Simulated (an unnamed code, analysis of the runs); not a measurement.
# Scatterers in a linear Al chain, part 3 of 5

Wanted: T(E), conductance and thermopower of the chain with each of a few defects.

unnamed code; DFT PBE, plane waves, PAW; relaxation of a chain's period (the session's first sound run).

So far, conductance of the junction (G₀): step 5 (the open system, 16 atoms, spin none, start network) 0.221. Also channels at the energy nearest the Fermi level, one spin: step 3 (the perfect wire) 2.

## Step 6: Conductance and thermopower from T(E), 16 atoms

This step: Landauer integrals over the computed T(E), interpolated linearly between its energies (analysis of the runs above).

Conductance and thermopower are moments of T(E) over the thermal window; sliding the window along E stands for a gate that leaves T(E) rigid.

Numbers from this step:

```yaml
conductance_at_300_k_interpolated_from_t_e: 0.2200 G₀
thermopower_at_300_k: -4.654 μV/K
lorenz_number_over_l0: 0.9069
```

T(E) held rigid; rough near sharp steps of T(E). The conductance at 300 K by shift of the leads' level:

```tsv
shift of the leads' level (eV)	conductance at 300 K (G₀)
-1.65	0.546
-1.55	0.490
-1.45	0.415
-1.40	0.357
-1.30	0.150
-1.20	0.00812
-0.40	0.0344
-0.30	0.0888
-0.25	0.0955
-0.15	0.146
-0.05	0.205
0.05	0.219
0.15	0.184
0.20	0.162
0.30	0.129
0.40	0.112
0.50	0.106
0.55	0.106
0.65	0.110
0.75	0.121
0.85	0.173
0.95	0.282
1.00	0.354
1.10	0.535
1.20	0.752
1.30	0.962
1.40	1.11
1.45	1.15
1.55	1.18
1.65	1.17
```

T(E) held rigid; rough near sharp steps of T(E). Thermopower at 300 K against shift of the leads' level:

shift of the leads' level (eV), thermopower at 300 K (μV/K) and a bar from the least value:
```
    -1.65          7 #######################
    -1.55          9 #######################
    -1.40         29 ########################
    -1.30        114 ##############################
    -0.45       -318 
    -0.35        -50 ###################
    -0.20        -32 ####################
    -0.10        -25 ####################
     0.05          5 ######################
     0.15         17 #######################
     0.30         14 #######################
     0.40          7 #######################
     0.55         -1 ######################
     0.65         -4 ######################
     0.80        -28 ####################
     0.90        -36 ####################
     1.05        -30 ####################
     1.15        -25 ####################
     1.30        -14 #####################
     1.40         -7 ######################
     1.55          0 ######################
     1.65          1 ######################
```

The two levels move by half the bias each and T(E) is held rigid. The current from the zero-bias T(E) by bias:

```tsv
bias (V)	current from the zero-bias T(E) (μA)
0.000	0
0.100	1.68
0.200	3.25
0.300	4.63
0.400	5.81
0.500	6.80
0.600	7.68
0.700	8.50
0.800	9.17
0.900	9.66
1.000	10.1
1.100	10.5
1.200	10.9
1.300	11.3
1.400	11.8
1.500	12.2
1.600	12.7
1.700	13.3
1.800	14.1
1.900	15.0
2.000	16.3
```

By hand, Mott's formula: S = −(π²k²T/3e) d ln T/dE, and π²k²T/3e = 7.33 μV/K × eV at 300 K. The computed T is 0.197 at -0.075 eV and 0.222 at +0.065 eV, so d ln T/dE ≈ 0.847 per eV and S ≈ -6.21 μV/K, against -4.65 from the integrals. The two differ since ln T is not straight over the thermal window.

The thermopower is -4.65 μV/K. The Lorenz ratio is 0.91, where the Wiedemann-Franz law gives 1. Moving the level by up to 0.1 eV either way gives -25 to 13 μV/K.

## Step 7: Relaxing the junction, 14 atoms, spin collinear, start atoms

This step: DFT PBE, plane waves, PAW; relaxation of a junction in a chain, ends held (unnamed code).

System of this step: linear Al chain, two Al replaced by Ti, 3 periods apart. The cell holds 14 atoms: 12 Al and 2 Ti. Cell: a = 7.500 Å, b = 7.500 Å, c = 35.217 Å, α = 90.0°, β = 90.0°, γ = 90.0°. Regions: held atoms, 8 atoms (8 Al); free atoms, 6 atoms (4 Al and 2 Ti). Vacuum lies along a and b. The structure's axis is c.

6 atoms at the defect are free to relax, while 8 stay where the perfect chain has them, so that the ends still repeat as a lead.

Input file input.yaml:

```yaml
crystal:
  lattice:
    - [7.5, 0.0, 0.0]
    - [0.0, 7.5, 0.0]
    - [0.0, 0.0, 35.2166999044]
  atoms:
    - { symbol: Al, position: [0.5, 0.5, 0.0] }
    - { symbol: Al, position: [0.5, 0.5, 0.068580896] }
    - { symbol: Al, position: [0.5, 0.5, 0.137161793] }
    - { symbol: Al, position: [0.5, 0.5, 0.205742689] }
    - { symbol: Al, position: [0.5, 0.5, 0.274323586] }
    - { symbol: Al, position: [0.5, 0.5, 0.342904482] }
    - { symbol: Ti, position: [0.5, 0.5, 0.421452241], spin: 2.0 }
    - { symbol: Al, position: [0.5, 0.5, 0.5] }
    - { symbol: Al, position: [0.5, 0.5, 0.568580896] }
    - { symbol: Ti, position: [0.5, 0.5, 0.647128655], spin: -2.0 }
    - { symbol: Al, position: [0.5, 0.5, 0.725676414] }
    - { symbol: Al, position: [0.5, 0.5, 0.794257311] }
    - { symbol: Al, position: [0.5, 0.5, 0.862838207] }
    - { symbol: Al, position: [0.5, 0.5, 0.931419104] }
magnetization:
  spin_polarized: true
kpoints:
  mp_grid: { grid: [1, 1, 2] }
scf:
  occupations: { method: fermi_dirac, width: 0.05 }
hamiltonian:
  xc: pbe
relax:
  constraints: [{ sites: [0, 1, 2, 3, 10, 11, 12, 13] }]
  f_tol: 0.03
  max_steps: 40
```

Started as:

```
$ dft run input.yaml --threads 4 --pin off --max-ram 8192MiB --backend cpu --events-out ev --progress --plain --runs-dir out
```

Numbers of over 12 decimals in the logs are rounded to 6 here.

The log of the run:

```text
[...]
Crystal: 14 atoms, lattice volume = 1980.939 Å³
Basis set: ecut = 420 eV, 38773 PW (Γ), exchange–correlation on 108×108×480 points (8 copies of the dense FFT grid, shifted against one another)
Bands: 46, of which v1, the nominal top of the filled ones, is band 30 counted from 1 (29 counted from 0)
Symmetry: 8 space group operations
[...]
k-points: 2
[...]
Starting moments: Σ|m| = 4 μB on 2 of 14 sites
Starting magnetic order: antiferromagnet; an inversion exchanges its spin sublattices: spin-degenerate at every k-point
[...]
SCF iter   1: F=—  HF=-11420.765282 eV  |F-HF|=—  |Δ(HF+E_count)|=         —  Δρ=8.75e-3 (↑8.75e-3 ↓8.75e-3)  dr2=2.37e1  dr2_m=1.27e-1  M=-0.001 μB ∫|m|=4.991 μB  β_m=0.30  ethr=3.10e-3  ⟨swp⟩=6.0  Hψ=807  notcnv=0
[...]
SCF iter  27: F=-11419.137704 eV  HF=-11419.137716 eV  |F-HF|=1.17e-5  |Δ(HF+E_count)|=   1.18e-5  Δρ=1.05e-5 (↑9.83e-6 ↓1.05e-5)  dr2=2.05e-5  dr2_m=1.56e-6  M=-2.021 μB ∫|m|=11.397 μB  ethr=3.75e-8  ⟨swp⟩=2.5  Hψ=619  notcnv=0
at 5 of the mixer's solves, the last at iteration 17, it left a direction of its history that read negative out of its fit and stepped the other way along it
SCF 1 converged in 27 iterations: F = -11419.137704 eV  dr2 = 2.05e-5
[...]
relax step   1: F+E_penalty+E_count = -11419.13770389 eV  Δ(F+E_penalty+E_count) = +0.000e0 eV  max|allowed force component| = 1.149e0 eV/Å  Δτ_max = 0.0000 Å  (27 SCF iters, dr2 threshold 2.25e-5 eV, accepted)
[...]
Starting moments: Σ|m| = 4 μB on 2 of 14 sites; this step starts from the density that it was given
[...]
SCF iter  11: F=-11419.253669 eV  HF=-11419.253711 eV  |F-HF|=4.18e-5  |Δ(HF+E_count)|=   2.12e-6  Δρ=2.23e-5 (↑6.33e-6 ↓2.23e-5)  dr2=4.90e-5  dr2_m=1.91e-6  M=-1.927 μB ∫|m|=11.354 μB  ethr=2.87e-8  ⟨swp⟩=1.8  Hψ=471  notcnv=0
the starting moments, 4 μB in size (2 sites), cancel, and the state that the SCF closed on does not: its net magnetisation is 2.0e0 μB in size, over 0.1 of its absolute magnetisation of 1.1e1 μB.
SCF 2 converged in 11 iterations: F = -11419.253669 eV  dr2 = 4.90e-5
relax step   2: F+E_penalty+E_count = -11419.25366886 eV  Δ(F+E_penalty+E_count) = -1.160e-1 eV  max|allowed force component| = 1.662e-1 eV/Å  Δτ_max = 0.1241 Å  (11 SCF iters, dr2 threshold 8.25e-5 eV, accepted)
SCF iter   1: F=—  HF=-11419.255434 eV  |F-HF|=—  |Δ(HF+E_count)|=         —  Δρ=1.61e-4 (↑1.14e-4 ↓1.61e-4)  dr2=6.86e-3  dr2_m=1.72e-4  M=-1.916 μB ∫|m|=11.328 μB  β_m=0.65  ethr=5.28e-5  ⟨swp⟩=2.0  Hψ=383  notcnv=0
[...]
SCF iter   8: F=-11419.256105 eV  HF=-11419.256106 eV  |F-HF|=7.23e-7  |Δ(HF+E_count)|=   3.86e-7  Δρ=2.29e-6 (↑2.29e-6 ↓2.03e-6)  dr2=1.02e-6  dr2_m=5.17e-8  M=-1.897 μB ∫|m|=11.335 μB  ethr=2.88e-9  ⟨swp⟩=2.8  Hψ=573  notcnv=0
[...]
SCF 3 converged in 8 iterations: F = -11419.256105 eV  dr2 = 1.02e-6
relax step   3: F+E_penalty+E_count = -11419.25610536 eV  Δ(F+E_penalty+E_count) = -2.437e-3 eV  max|allowed force component| = 1.199e-2 eV/Å  Δτ_max = 0.0154 Å  (8 SCF iters, dr2 threshold 1.73e-6 eV, accepted)
[...]
SCF iter  10: F=-11419.256108 eV  HF=-11419.256108 eV  |F-HF|=5.66e-9  |Δ(HF+E_count)|=   2.05e-9  Δρ=2.99e-7 (↑2.99e-7 ↓1.44e-7)  dr2=6.43e-9  dr2_m=4.09e-10  M=-1.894 μB ∫|m|=11.336 μB  ethr=1.67e-10  ⟨swp⟩=3.0  Hψ=506  notcnv=0
[...]
SCF 4 converged in 10 iterations: F = -11419.256108 eV  dr2 = 6.43e-9
relax step   4: F+E_penalty+E_count = -11419.25610765 eV  Δ(F+E_penalty+E_count) = -2.293e-6 eV  max|allowed force component| = 9.618e-3 eV/Å  Δτ_max = 0.0000 Å  (10 SCF iters, accepted)
SCF converged after 10 iterations
Magnetization: -1.8940 μB (29.0530 up, 30.9470 down)
Absolute magnetization: 11.3523 μB (∫|ρ↑−ρ↓|, with the PAW one-centre terms)
[...]
Per-site moments (μB) at R_I (Å): [(-0.144226, 0.996267), (0.026559, 0.996267), (0.147828, 0.996267), (-0.015482, 0.996267), (-0.166862, 1.010025), (-0.039100, 1.026741), (1.835381, 1.112137), (-0.050886, 1.054415), (-0.150040, 1.054415), (-1.844210, 1.104100), (-0.091785, 0.996267), (0.062166, 0.996267), (0.133824, 0.996267), (-0.037604, 0.996267)]
Free energy (F): -11419.256108 eV
[...]
Internal energy: -11419.136024 eV  (E = F + TS)
E sigma→0 (E₀):  -11419.196066 eV
Entropy (-TS):   -0.120084 eV (-8.577 meV/atom)
Fermi energy:    -2.206457 eV
[...]
--- Forces (eV/Å), atoms counted from 1 ---
  atom   1  Al    -0.00000000     0.00000000    -0.10067273
  atom   2  Al     0.00000000     0.00000000     0.10339634
  atom   3  Al     0.00000000     0.00000000    -0.14743184
  atom   4  Al    -0.00000000     0.00000000     0.18270061
  atom   5  Al    -0.00000000     0.00000000    -0.00388846
  atom   6  Al     0.00000000     0.00000000    -0.00933174
  atom   7  Ti     0.00000000     0.00000000     0.00604712
  atom   8  Al    -0.00000000     0.00000000    -0.00337329
  atom   9  Al    -0.00000000     0.00000000     0.00763070
  atom  10  Ti     0.00000000     0.00000000    -0.00961802
  atom  11  Al    -0.00000000     0.00000000    -0.76007783
  atom  12  Al    -0.00000000     0.00000000     0.63422699
  atom  13  Al    -0.00000000     0.00000000    -0.10909417
  atom  14  Al    -0.00000000     0.00000000     0.20949656
  max |Σ_I F_I| component: 1.02e-5 eV/Å
--- Relaxed structure (4 steps of the walk, 4 accepted, 0 SCFs on fresh bases) ---
  F+E_penalty+E_count = -11419.25610765 eV   max|allowed force component| = 9.618e-3 eV/Å
  atoms:
    - { symbol: Al, position: [0.5, 0.5, 0.0] }
    - { symbol: Al, position: [0.5, 0.5, 0.068580896] }
    - { symbol: Al, position: [0.5, 0.5, 0.137161793] }
    - { symbol: Al, position: [0.5, 0.5, 0.205742689] }
    - { symbol: Al, position: [0.5, 0.5, 0.275271] }
    - { symbol: Al, position: [0.5, 0.5, 0.345949] }
    - { symbol: Ti, position: [0.5, 0.5, 0.422506] }
    - { symbol: Al, position: [0.5, 0.5, 0.499960] }
    - { symbol: Al, position: [0.5, 0.5, 0.572543] }
    - { symbol: Ti, position: [0.5, 0.5, 0.649673] }
    - { symbol: Al, position: [0.5, 0.5, 0.725676414] }
    - { symbol: Al, position: [0.5, 0.5, 0.794257311] }
    - { symbol: Al, position: [0.5, 0.5, 0.862838207] }
    - { symbol: Al, position: [0.5, 0.5, 0.931419104] }
```

Run time: 54 s. Hardware: 4 threads of Arm Neoverse V1, shared host; peak memory 2.5 GiB; 3.5 min of CPU time.

Relaxation path:

```tsv
step	energy less that of the first step (eV)	largest force component (eV/Å)
1	0.0000	1.1490
2	-0.1160	0.1662
3	-0.1184	0.0120
4	-0.1184	0.0096
```

The run keeps the 8 symmetry operations that it works with, so distortions that break them were not tested.

The atoms that moved most (Å):

```tsv
atom	dx	dy	dz	length
Al9	0.000	0.000	0.140	0.140
Al6	0.000	0.000	0.107	0.107
Ti10	0.000	0.000	0.090	0.090
Ti7	0.000	0.000	0.037	0.037
Al5	0.000	0.000	0.033	0.033
```

Numbers from this step:

| Property | Result |
| --- | --- |
| energy at zero smearing | -11419.1961 eV |
| total moment | -1.894 μB |
| absolute moment | 11.35 μB |

Site moment by atom:

```tsv
atom	site moment (μB)
Al1	-0.14
Al2	0.03
Al3	0.15
Al4	-0.02
Al5	-0.17
Al6	-0.04
Ti7	1.84
Al8	-0.05
Al9	-0.15
Ti10	-1.84
Al11	-0.09
Al12	0.06
Al13	0.13
Al14	-0.04
```

The largest force component on a free atom ends at 0.010 eV/Å, under the limit of 0.03. The first Ti ends nearest to Al at 2.70 Å and Al at 2.73 Å; its sphere holds +1.84 μB.

## Step 8: Transmission, 14 atoms, spin collinear, start atoms

This step: DFT PBE, plane waves, PAW; transmission of a junction in a chain (unnamed code).

The transmission is computed for this geometry, now with spin, unlike the transmission run before, since moments are present or seeded here.

Input file input.yaml:

```yaml
crystal:
  lattice:
    - [7.5, 0.0, 0.0]
    - [0.0, 7.5, 0.0]
    - [0.0, 0.0, 35.2166999044]
  atoms:
    - { symbol: Al, position: [0.5, 0.5, 0.0] }
    - { symbol: Al, position: [0.5, 0.5, 0.068580896] }
    - { symbol: Al, position: [0.5, 0.5, 0.137161793] }
    - { symbol: Al, position: [0.5, 0.5, 0.205742689] }
    - { symbol: Al, position: [0.5, 0.5, 0.2752706235], spin: -0.17 }
    - { symbol: Al, position: [0.5, 0.5, 0.34594926] }
    - { symbol: Ti, position: [0.5, 0.5, 0.4225063734], spin: 1.84 }
    - { symbol: Al, position: [0.5, 0.5, 0.4999597984], spin: -0.05 }
    - { symbol: Al, position: [0.5, 0.5, 0.5725434471], spin: -0.15 }
    - { symbol: Ti, position: [0.5, 0.5, 0.6496725102], spin: -1.84 }
    - { symbol: Al, position: [0.5, 0.5, 0.725676414] }
    - { symbol: Al, position: [0.5, 0.5, 0.794257311] }
    - { symbol: Al, position: [0.5, 0.5, 0.862838207] }
    - { symbol: Al, position: [0.5, 0.5, 0.931419104] }
magnetization:
  spin_polarized: true
kpoints:
  mp_grid: { grid: [1, 1, 4] }
scf:
  occupations: { method: fermi_dirac, width: 0.05 }
hamiltonian:
  xc: pbe
output:
  transmission:
    e_range: [-2, 2]
    de: 0.035
    kmesh: [1, 1]
    reduced_basis: true
    leads: [[13, 0]]
  dos: { projected: true, e_range: [-4, 3] }
  write_potential: true
  write_density: true
  volumetric_format: npy
```

The log of the run:

```text
[...]
Crystal: 14 atoms, lattice volume = 1980.939 Å³
Basis set: ecut = 420 eV, 38773 PW (Γ)
Bands: 47, of which v1, the nominal top of the filled ones, is band 30 counted from 1 (29 counted from 0)
Symmetry: 8 space group operations
[...]
k-points: 3 of 4 (time reversal used)
[...]
Starting moments: Σ|m| = 4.05 μB on 5 of 14 sites
[...]
SCF iter   1: F=—  HF=-11419.890974 eV  |F-HF|=—  |Δ(HF+E_count)|=         —  Δρ=9.46e-3 (↑9.46e-3 ↓9.24e-3)  dr2=3.61e1  dr2_m=2.54e-1  M=0.004 μB ∫|m|=5.555 μB  β_m=0.30  ethr=3.10e-3  ⟨swp⟩=7.7  Hψ=1308  notcnv=0
[...]
SCF iter  29: F=-11419.256447 eV  HF=-11419.256447 eV  |F-HF|=8.97e-9  |Δ(HF+E_count)|=   2.28e-9  Δρ=2.42e-7 (↑1.54e-7 ↓2.42e-7)  dr2=1.35e-8  dr2_m=3.73e-10  M=-1.894 μB ∫|m|=11.336 μB  ethr=9.70e-11  ⟨swp⟩=3.2  Hψ=856  notcnv=0
SCF 1 converged in 29 iterations: F = -11419.256447 eV  dr2 = 1.35e-8
[...]
transmission: 88 of 528 steps passed
transmission: 132 of 528 steps passed
[...]
transmission: 528 of 528 steps passed
Symmetry: 4 space group operations
[...]
SCF iter   2: F=—  HF=-11419.271671 eV  |F-HF|=—  |Δ(HF+E_count)|=   1.52e-2  Δρ=2.88e-3 (↑9.85e-4 ↓2.88e-3)  dr2=9.36e-1  dr2_m=4.02e-2  M=-1.634 μB ∫|m|=11.213 μB  ethr=1.67e-6  ⟨swp⟩=1.0  Hψ=1613  notcnv=0
[...]
spin=Collinear: Resta preconditioning applied to the charge; magnetization (m = ρ↑ − ρ↓) channel mixes plain (no charge-response kernel on spin).
SCF iter   3: F=—  HF=-11419.265812 eV  |F-HF|=—  |Δ(HF+E_count)|=   5.86e-3  Δρ=2.48e-3 (↑4.52e-4 ↓2.48e-3)  dr2=4.57e-1  dr2_m=2.71e-2  M=-2.001 μB ∫|m|=11.440 μB  ethr=1.67e-6  ⟨swp⟩=1.0  Hψ=1017  notcnv=0
SCF iter   4: F=—  HF=-11419.256867 eV  |F-HF|=—  |Δ(HF+E_count)|=   8.95e-3  Δρ=6.63e-4 (↑1.77e-4 ↓6.63e-4)  dr2=4.00e-2  dr2_m=2.07e-3  M=-1.937 μB ∫|m|=11.364 μB  ethr=1.67e-6  ⟨swp⟩=1.0  Hψ=833  notcnv=0
an SCF along what the orbitals of the run's state read of its open shells (or to have them read: on a GPU, or by another smearing), with 4 of the crystal's symmetry operations given up, reached no lower state that the run goes on to. This is no proof of a minimum
the search or the solves at the SCF's close seem to have found levels that the self-consistency loop had missed (the run counts 1). By its estimate they hold under 1e-12 electrons; where the run keeps them, the occupations were computed again with them
[...]
SCF converged after 29 iterations
Magnetization: -1.8938 μB (29.0531 up, 30.9469 down)
Absolute magnetization: 11.3523 μB (∫|ρ↑−ρ↓|, with the PAW one-centre terms)
[...]
Per-site moments (μB) at R_I (Å): [(-0.144197, 0.996267), (0.026633, 0.996267), (0.147806, 0.996267), (-0.015539, 0.996267), (-0.166854, 1.010025), (-0.039053, 1.026741), (1.835353, 1.112137), (-0.050932, 1.054415), (-0.150050, 1.054415), (-1.844220, 1.104100), (-0.091738, 0.996267), (0.062258, 0.996267), (0.133790, 0.996267), (-0.037694, 0.996267)]
Free energy (F): -11419.256447 eV
[...]
Internal energy: -11419.136380 eV  (E = F + TS)
E sigma→0 (E₀):  -11419.196413 eV
Entropy (-TS):   -0.120068 eV (-8.576 meV/atom)
Fermi energy:    -2.206436 eV
[...]
--- Band table (eV; the first three rows and the last of 6) ---
  k-point 0 ↑: bands = [... 26 lower, -2.5039, -2.5039, -2.4047, -2.0749, -1.9393, -1.9393, -1.8293, -1.8293, ... 13 higher]
  k-point 1 ↑: bands = [... 26 lower, -2.5036, -2.5036, -2.4047, -2.0741, -1.9473, -1.9473, -1.8097, -1.8097, ... 13 higher]
  k-point 2 ↑: bands = [... 26 lower, -2.5033, -2.5033, -2.4047, -2.0734, -1.9538, -1.9538, -1.7884, -1.7884, ... 13 higher]
  k-point 2 ↓: bands = [... 26 lower, -2.5213, -2.5213, -2.4218, -2.2675, -2.2675, -2.1927, -1.9130, -1.9130, ... 13 higher]
--- Transmission ---
  basis      : 497 plane waves across, 44 finite elements along
  points     : 1, standing for a mesh of 1 x 1
[...]
filled         : 34.7 meV under the level at which it is neutral
    channels       : 2.000000e0 up, 2.000000e0 down
[...]
junction   : crystal 0 to crystal 0, -0.51 to 32.29 Å
    transmission   : 1.948046e-5 up, 9.663441e-3 down
    error estimate : 5.281717e-9 up, 2.447581e-6 down from the reduction of the transverse basis, at the most 6.864628e-4 at 1.955000 eV
    conductance    : 1.0012e12 S/m² at 300 K (1.0034e12 on every other energy)
[...]
resistance     : 9.9155e-1 Ω µm² beyond half of each lead's own
```

Wall time 3.3 min (4 threads); peak memory 2.5 GiB.

This step gave:

| Item | Value |
| --- | --- |
| energy at zero smearing | -11419.1964 eV |
| transmission at the energy nearest the Fermi level, spin up | 1.95e-5 |
| transmission at the energy nearest the Fermi level, spin down | 0.009663 |
| channels at the energy nearest the Fermi level, spin up | 2 |
| channels at the energy nearest the Fermi level, spin down | 2 |
| step of the lead's Hamiltonian | 528.2 meV |
| conductance of the junction | 0.007269 G₀ |

Table of transmission by energy, zero at the Fermi level:

```tsv
energy (eV)	spin up	spin down
-2.000	0.113	0.157
-1.790	0.228	0.257
-1.615	0.517	0.441
-1.440	0.799	0.876
-1.405	0.779	0
-1.195	0.469	0
-0.985	0	0
-0.810	0	0
-0.600	0	2.8e-7
-0.390	0	3.0e-4
-0.215	0	4.6e-4
-0.005	1.9e-5	0.00966
0.205	0.00369	0.0152
0.415	0.165	0.769
0.450	0.184	0.800
0.590	0.304	0.234
0.800	0.399	0.111
0.975	1.27	0.237
1.010	1.26	0.365
1.185	0.812	0.808
1.395	1.23	1.11
1.605	1.95	1.15
1.640	1.95	1.18
1.815	1.81	1.41
```

Open channels of the lead against energy, zero at the Fermi level:

```tsv
energy (eV)	spin up	spin down
-2.000	1	1
-1.790	1	1
-1.615	1	1
-1.405	1	0
-1.195	1	0
-0.985	0	0
-0.810	0	0
-0.600	0	2
-0.390	0	2
-0.215	0	2
-0.005	2	2
0.205	2	2
0.415	2	2
0.590	2	3
0.800	2	3
1.010	3	3
1.185	3	3
1.395	3	3
1.605	3	3
1.815	3	3
```

Projected DOS an atom over height of the atomic layer and energy from the Fermi level. Layers: Al Al Al Al Al Al Ti Al Al Ti Al Al Al Al (hydrogen named only where alone); broadened by a Gaussian of 0.15 eV, since few k-points sample the long cell.

Ten even steps from '0' (0.03 states/eV) to '9' (3.84 states/eV), each cell a mean:
```
32322262382222
32212271362122
12021391352011
13141373283223
23232536253423
12111274272212
22222183393332
65656494493455
11111283462111
00000010000000
00000100001000
00000100001000
00000100001000
00000000000000
10000000000000
11000100001000
00000000000000
00000001100000
00000001100000
00000002200000
00000001100000
11011100001110
```
Columns: height of the atomic layer (Å) from 0 to 32.8 (not evenly spaced); rows upwards: energy from the Fermi level (eV) from -3.98 to 1.47.

The conductance is 0.00727 G₀, with 2 spin-up and 2 spin-down channels open in the lead; the transmission at the nearest energy alone would give 0.00484 G₀, so T(E) varies within the thermal window. The lead's Hamiltonian steps by 528.2 meV, which the program calls too much for a lead. The largest term of the program's error estimate is over 1000 %.

[end of part 3 of 5]

[Logs are printed without paths, hosts, clocks, repeated set-up lines and the standing remarks that a program may print on its own settings, such as how far it seeks lower states.]

[Hosts, paths, dates, database ids (printed as entryN), source tags and the programs' standing remarks are cut or masked in the printed files.]
